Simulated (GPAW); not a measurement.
**1 ML Cr on Rh(111), fcc site, 2 substrate layers: cost and accuracy of the plane-wave cutoff**

Aim: see how far moments and order energies of 1 ML Cr on Rh(111), fcc site, 2 substrate layers move with the plane-wave cutoff, and what each rung costs.

Method: LDA; plane waves with GPAW's PAW setups, scalar-relativistic, in GPAW 26.7.0.

Report form: the programs' logs are mostly left out.

**1. The structure**

The cell holds 3 atoms: 2 Rh and 1 Cr. Cell: a = 2.684 Å, b = 2.684 Å, c = 18.307 Å, α = 90.0°, β = 90.0°, γ = 120.0°. pseudomorphic film on the substrate's lattice, hard-sphere layer spacings, unrelaxed, 14 A of vacuum. Vacuum lies along c.

Structure file:

```cif
data_structure
_symmetry_space_group_name_H-M 'P 1'
_symmetry_Int_Tables_number 1
_cell_length_a 2.6840
_cell_length_b 2.6840
_cell_length_c 18.3065
_cell_angle_alpha 90.000
_cell_angle_beta 90.000
_cell_angle_gamma 120.000
_cell_volume 114.21
loop_
_atom_site_label
_atom_site_type_symbol
_atom_site_fract_x
_atom_site_fract_y
_atom_site_fract_z
_atom_site_occupancy
Rh1 Rh 0.00000 0.00000 0.38238 1
Rh2 Rh 0.66667 0.33333 0.50209 1
Cr3 Cr 0.33333 0.66667 0.61762 1
```

**2. Rung 1 (250 eV), start ferro +**

The ladder starts at a low cutoff and climbs, to see from where on the results stand still.

Input file order1.py:

```python
import json
import numpy as np
from ase import Atoms
from ase.parallel import paropen, parprint
from gpaw import GPAW

atoms = Atoms(['Rh', 'Rh', 'Cr'],
    cell=[[2.683965, 0.0, 0.0],
         [-1.341983, 2.324382, 0.0],
         [0.0, 0.0, 18.30653]],
    scaled_positions=[[0.0, 0.0, 0.382377],
         [0.666667, 0.333333, 0.502086],
         [0.333333, 0.666667, 0.617623]],
    pbc=True,
    magmoms=[0.0, 0.0, 2.5])
atoms.calc = GPAW(mode={'name': 'pw', 'ecut': 250},
    xc='LDA',
    kpts={'size': (12, 12, 1), 'gamma': True},
    occupations={'name': 'fermi-dirac', 'width': 0.05},
    convergence={'density': 1e-05, 'energy': 1e-05},
    maxiter=200,
    symmetry={'tolerance': 1e-4},
    txt='order1.txt')
e = atoms.get_potential_energy(force_consistent=True)
res = {'free_energy': e, 'energy_sigma0': atoms.get_potential_energy(), 'fermi_energy': atoms.calc.get_fermi_level()}
res['moments'] = atoms.get_magnetic_moments().tolist()
res['total'] = atoms.get_magnetic_moment()
parprint('site moments (muB):', np.round(res['moments'], 3))
parprint(f"total moment: {res['total']:.3f} muB")
parprint(f'free energy: {e:.6f} eV')
atoms.calc.write('order1.gpw')
with paropen('results.json', 'w') as f:
    json.dump(res, f)
```

Run with:

```sh
$ OMP_NUM_THREADS=1 mpirun -n 2 gpaw python order1.py > order1.log
```

It took 54 s on 2 MPI ranks of Arm Neoverse N1, shared host; peak memory 0.35 GiB; 1.8 min of CPU time.

The spin moment in the augmentation sphere vanishes on all atoms.

Numbers from this step:

| Quantity | Value |
| --- | --- |
| final state | non-magnetic |

After 34 cycles the seed has died away: no moment is left.

**3. Rung 1 (250 eV), start antiferro q=(0,1/2,0) +-**

The second start gives the energy difference between the two end states, the quantity that is followed up the ladder. Its q is in fractions of the reciprocal vectors of the first run's cell.

Input file order2.py:

```python
import json
import numpy as np
from ase import Atoms
from ase.parallel import paropen, parprint
from gpaw import GPAW

atoms = Atoms(['Rh', 'Rh', 'Rh', 'Rh', 'Cr', 'Cr'],
    cell=[[2.683965, 0.0, 0.0],
         [-2.683966, 4.648764, 0.0],
         [0.0, 0.0, 18.30653]],
    scaled_positions=[[0.0, 0.0, 0.382377],
         [0.0, 0.5, 0.382377],
         [0.666667, 0.1666665, 0.502086],
         [0.666667, 0.6666665, 0.502086],
         [0.333333, 0.3333335, 0.617623],
         [0.333333, 0.8333335, 0.617623]],
    pbc=True,
    magmoms=[0.0, 0.0, 0.0, 0.0, 2.5, -2.5])
atoms.calc = GPAW(mode={'name': 'pw', 'ecut': 250},
    xc='LDA',
    kpts={'size': (12, 6, 1), 'gamma': True},
    occupations={'name': 'fermi-dirac', 'width': 0.05},
    convergence={'density': 1e-05, 'energy': 1e-05},
    maxiter=200,
    symmetry={'tolerance': 1e-4},
    txt='order2.txt')
e = atoms.get_potential_energy(force_consistent=True)
res = {'free_energy': e, 'energy_sigma0': atoms.get_potential_energy(), 'fermi_energy': atoms.calc.get_fermi_level()}
res['moments'] = atoms.get_magnetic_moments().tolist()
res['total'] = atoms.get_magnetic_moment()
parprint('site moments (muB):', np.round(res['moments'], 3))
parprint(f"total moment: {res['total']:.3f} muB")
parprint(f'free energy: {e:.6f} eV')
atoms.calc.write('order2.gpw')
with paropen('results.json', 'w') as f:
    json.dump(res, f)
```

Run with:

```sh
$ OMP_NUM_THREADS=1 mpirun -n 2 gpaw python order2.py > order2.log
```

It took 6.6 min on 2 MPI ranks; peak memory 0.51 GiB; 13 min of CPU time.

Spin moment in the augmentation sphere by atom:

```
atom  spin moment in the augmentation sphere (μB)
 Rh1                                         0.01
 Rh2                                        -0.01
 Rh3                                         0.01
 Rh4                                        -0.01
 Cr5                                         2.04
 Cr6                                        -2.04
```

This step gave:

- magnetization: 0 μB
- final state: antiferromagnetic

This start lies -60.0 meV a seeded atom from the first; its largest moment is 2.04 μB.

**4. Rung 2 (325 eV), start ferro +**

order1.py is the script of step 2 with these lines changed:

```diff
@@ -15,3 +15,3 @@
     magmoms=[0.0, 0.0, 2.5])
-atoms.calc = GPAW(mode={'name': 'pw', 'ecut': 250},
+atoms.calc = GPAW(mode={'name': 'pw', 'ecut': 325},
     xc='LDA',
```

Run with:

```sh
$ OMP_NUM_THREADS=1 mpirun -n 2 gpaw python order1.py > order1.log
```

It took 70 s on 2 MPI ranks; peak memory 0.38 GiB.

Read from the output:

| Item | Value |
| --- | --- |
| final state | non-magnetic |

After 36 cycles the seed has died away: no moment is left.

**5. Rung 2 (325 eV), start antiferro q=(0,1/2,0) +-**

order2.py is the script of step 3 with these lines changed:

```diff
@@ -18,3 +18,3 @@
     magmoms=[0.0, 0.0, 0.0, 0.0, 2.5, -2.5])
-atoms.calc = GPAW(mode={'name': 'pw', 'ecut': 250},
+atoms.calc = GPAW(mode={'name': 'pw', 'ecut': 325},
     xc='LDA',
```

Run with:

```sh
$ OMP_NUM_THREADS=1 mpirun -n 2 gpaw python order2.py > order2.log
```

Elapsed: 11 min, on 2 MPI ranks; peak memory 0.63 GiB.

Numbers from this step:

- magnetization: 0 μB
- final state: antiferromagnetic
- largest moment: 2.092 μB

This start lies -67.2 meV a seeded atom from the first, a change of -7.2 meV since rung 1; its largest moment is 2.09 μB.

**6. Rung 3 (400 eV), start ferro +**

order1.py is the script of step 4 with these lines changed:

```diff
@@ -15,3 +15,3 @@
     magmoms=[0.0, 0.0, 2.5])
-atoms.calc = GPAW(mode={'name': 'pw', 'ecut': 325},
+atoms.calc = GPAW(mode={'name': 'pw', 'ecut': 400},
     xc='LDA',
```

Run with:

```sh
$ OMP_NUM_THREADS=1 mpirun -n 2 gpaw python order1.py > order1.log
```

It took 1.8 min on 2 MPI ranks; peak memory 0.42 GiB; 3.6 min of CPU time.

This step gave:

```yaml
final_state: non-magnetic
```

After 35 cycles the seed has died away: no moment is left.

**7. Rung 3 (400 eV), start antiferro q=(0,1/2,0) +-**

order2.py is the script of step 5 with these lines changed:

```diff
@@ -18,3 +18,3 @@
     magmoms=[0.0, 0.0, 0.0, 0.0, 2.5, -2.5])
-atoms.calc = GPAW(mode={'name': 'pw', 'ecut': 325},
+atoms.calc = GPAW(mode={'name': 'pw', 'ecut': 400},
     xc='LDA',
```

Run with:

```sh
$ OMP_NUM_THREADS=1 mpirun -n 2 gpaw python order2.py > order2.log
```

Elapsed: 16 min, on 2 MPI ranks; peak memory 0.74 GiB; 32 min of CPU time.

Read from the output:

```yaml
magnetization: 0 μB
final_state: antiferromagnetic
largest_moment: 2.122 μB
```

This start lies -70.9 meV a seeded atom from the first, a change of -3.7 meV since rung 2; its largest moment is 2.12 μB.

**8. Rung 4 (500 eV), start ferro +**

order1.py is the script of step 6 with these lines changed:

```diff
@@ -15,3 +15,3 @@
     magmoms=[0.0, 0.0, 2.5])
-atoms.calc = GPAW(mode={'name': 'pw', 'ecut': 400},
+atoms.calc = GPAW(mode={'name': 'pw', 'ecut': 500},
     xc='LDA',
```

Run with:

```sh
$ OMP_NUM_THREADS=1 mpirun -n 2 gpaw python order1.py > order1.log
```

It took 2.1 min on 2 MPI ranks; peak memory 0.45 GiB; 4.3 min of CPU time.

This step gave:

```yaml
final_state: non-magnetic
```

After 37 cycles the seed has died away: no moment is left.

**9. Rung 4 (500 eV), start antiferro q=(0,1/2,0) +-**

order2.py is the script of step 7 with these lines changed:

```diff
@@ -18,3 +18,3 @@
     magmoms=[0.0, 0.0, 0.0, 0.0, 2.5, -2.5])
-atoms.calc = GPAW(mode={'name': 'pw', 'ecut': 400},
+atoms.calc = GPAW(mode={'name': 'pw', 'ecut': 500},
     xc='LDA',
```

Run with:

```sh
$ OMP_NUM_THREADS=1 mpirun -n 2 gpaw python order2.py > order2.log
```

Run time: 23 min. Hardware: 2 MPI ranks; peak memory 0.9 GiB; 45 min of CPU time.

Numbers from this step:

- magnetization: 0 μB
- final state: antiferromagnetic
- largest moment: 2.130 μB

This start lies -72.0 meV a seeded atom from the first, a change of -1.1 meV since rung 3; its largest moment is 2.13 μB.

**10. Rung 5 (650 eV), start ferro +**

order1.py is the script of step 8 with these lines changed:

```diff
@@ -15,3 +15,3 @@
     magmoms=[0.0, 0.0, 2.5])
-atoms.calc = GPAW(mode={'name': 'pw', 'ecut': 500},
+atoms.calc = GPAW(mode={'name': 'pw', 'ecut': 650},
     xc='LDA',
```

Run with:

```sh
$ OMP_NUM_THREADS=1 mpirun -n 2 gpaw python order1.py > order1.log
```

Wall time 2.9 min (2 MPI ranks); peak memory 0.53 GiB.

Read from the output:

* final state: non-magnetic

After 34 cycles the seed has died away: no moment is left.

**11. Rung 5 (650 eV), start antiferro q=(0,1/2,0) +-**

order2.py is the script of step 9 with these lines changed:

```diff
@@ -18,3 +18,3 @@
     magmoms=[0.0, 0.0, 0.0, 0.0, 2.5, -2.5])
-atoms.calc = GPAW(mode={'name': 'pw', 'ecut': 500},
+atoms.calc = GPAW(mode={'name': 'pw', 'ecut': 650},
     xc='LDA',
```

Run with:

```sh
$ OMP_NUM_THREADS=1 mpirun -n 2 gpaw python order2.py > order2.log
```

Wall time 24 min (2 MPI ranks); peak memory 1.2 GiB.

The run was cut off at its time limit.

It was cut off while still iterating. More time helps where the residual falls; where it has stalled, the mixing must change.

**12. Rung 6 (800 eV), start ferro +**

order1.py is the script of step 10 with these lines changed:

```diff
@@ -15,3 +15,3 @@
     magmoms=[0.0, 0.0, 2.5])
-atoms.calc = GPAW(mode={'name': 'pw', 'ecut': 650},
+atoms.calc = GPAW(mode={'name': 'pw', 'ecut': 800},
     xc='LDA',
```

Run with:

```sh
$ OMP_NUM_THREADS=1 mpirun -n 2 gpaw python order1.py > order1.log
```

It took 5.4 min on 2 MPI ranks; peak memory 0.62 GiB; 11 min of CPU time.

Numbers from this step:

```yaml
final_state: non-magnetic
```

After 38 cycles the seed has died away: no moment is left.

**13. Rung 6 (800 eV), start antiferro q=(0,1/2,0) +-**

order2.py is the script of step 11 with these lines changed:

```diff
@@ -18,3 +18,3 @@
     magmoms=[0.0, 0.0, 0.0, 0.0, 2.5, -2.5])
-atoms.calc = GPAW(mode={'name': 'pw', 'ecut': 650},
+atoms.calc = GPAW(mode={'name': 'pw', 'ecut': 800},
     xc='LDA',
```

Run with:

```sh
$ OMP_NUM_THREADS=1 mpirun -n 2 gpaw python order2.py > order2.log
```

It took 9.4 min on 2 MPI ranks; peak memory 1.5 GiB.

The run was cut off at its time limit.

It was cut off while still iterating. More time helps where the residual falls; where it has stalled, the mixing must change.

**14. Side by side**

Ladder, by row:

```
rung  cutoff (eV)  state from the first start  state from the second start  second less first (meV a seeded atom)  moment, first (μB)  moment, second (μB)  CPU time (s)
   1          250                non-magnetic            antiferromagnetic                                 -60.05                   0                2.037         896.5
   2          325                non-magnetic            antiferromagnetic                                 -67.22                   0                2.092          1430
   3          400                non-magnetic            antiferromagnetic                                  -70.9             6.29e-5                2.122          2156
   4          500                non-magnetic            antiferromagnetic                                    -72             5.07e-5                 2.13          2964
```

**15. Summary of results**

- range of the moment in the table, second start: 2.04 to 2.13 μB
- range of CPU time: 15 min to 49 min
- range of the energy difference: -72.0 to -60.0 meV a seeded atom
- first rung from which all stay within 3.6 meV of the last: 3

From rung 3 on the result stays within 1.1 meV of the last rung, inside the margin of 3.6 meV set for it, at 73 % of the last rung's cost. The second start ends lower on every rung of the table; whether functional and cell give the true order is another question. Rungs 5 and 6 gave no pair of finished runs and are missing from the table.

[Logs and program files are shortened in this print: banners, set-up blocks, solver, clock and traceback lines can be left out without a mark of their own.]

[Logs are printed without paths, hosts, clocks, repeated set-up lines and the standing remarks that a program may print on its own settings, such as how far it seeks lower states.]

[Hosts, paths, dates, database ids (printed as entryN), source tags and the programs' standing remarks are cut or masked in the printed files.]

[Where a cell is said to come from a database of computed structures, the database is the Materials Project.]
